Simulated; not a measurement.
Computed results, one entry a study.

**SrZrO3 (model cell, started as cubic perovskite with Zr in the octahedra): from the cell to its phonons**

It takes space group Pm-3m (No. 221, cubic). Conventional cell: a = 4.130 Å, b = 4.130 Å, c = 4.130 Å, α = 90.00°, β = 90.00°, γ = 90.00°. Nearest to Sr lie 12 O at 2.92 Å. Nearest to Zr lie 6 O at 2.06 Å. Nearest to O lie 2 Zr at 2.06 Å and 4 Sr at 2.92 Å. Farther neighbours and most contacts between anions are not listed.

```
method                                                  : DFT PBEsol, scalar-relativistic, plane waves, PAW; PAW set soft_1
program                                                 : unnamed code
settings of one run                                     : cutoff 420 eV, 8×8×8 k-mesh, 4×4×4 q-mesh, fixed occupations, PAW set soft 1
cost                                                    : 2 runs, 12 min in all on 4 threads of Arm Neoverse V1, shared host (the runs of this entry)
notes                                                   : The structure was built from a prototype and need not be the compound’s stable phase. The program’s warnings: vibrations at or below zero. The PAW files were made for PBE and serve the other functionals too. The starting cell was built on a prototype and not taken from a measurement, so the phase need not exist. With the macroscopic field of the longitudinal modes the top of the zone-centre spectrum lies at 760 cm⁻¹, against 565 cm⁻¹ without it. These are harmonic frequencies at zero temperature: anharmonic shifts, linewidths and thermal expansion are left out.
space group (within 0.01 Å)                             : Pm-3m
volume per atom                                         : 14.1 Å³
gap on the k-mesh                                       : 3.31 eV
highest optical mode at the zone centre (no LO-TO term) : 565 cm⁻¹
top of the zone-centre spectrum with the field          : 760 cm⁻¹
lowest optical zone-centre mode                         : -85.2 cm⁻¹
mean high-frequency dielectric constant                 : 4.63
largest Born charge (third of the trace)                : 6.00 e
lowest mode on the q mesh (acoustic modes at Γ apart)   : -183 cm⁻¹
highest frequency on the path or at a solved wavevector : 851 cm⁻¹
imaginary modes on the 4×4×4 q mesh                     : yes
```

Modes are clearly imaginary (beyond 10i cm⁻¹) at 9 of the 10 irreducible wavevectors, most at q = (-0.5, -0.5, -0.5) (182.7i cm⁻¹), so this structure is not a minimum of the energy. Without the field, the optical modes at Γ span -85 to 565 cm⁻¹ (negative means imaginary).

[Logs are printed without paths, hosts, clocks, repeated set-up lines and the standing remarks that a program may print on its own settings, such as how far it seeks lower states.]

[Hosts, paths, dates, database ids (printed as entryN), source tags and the programs' standing remarks are cut or masked in the printed files.]
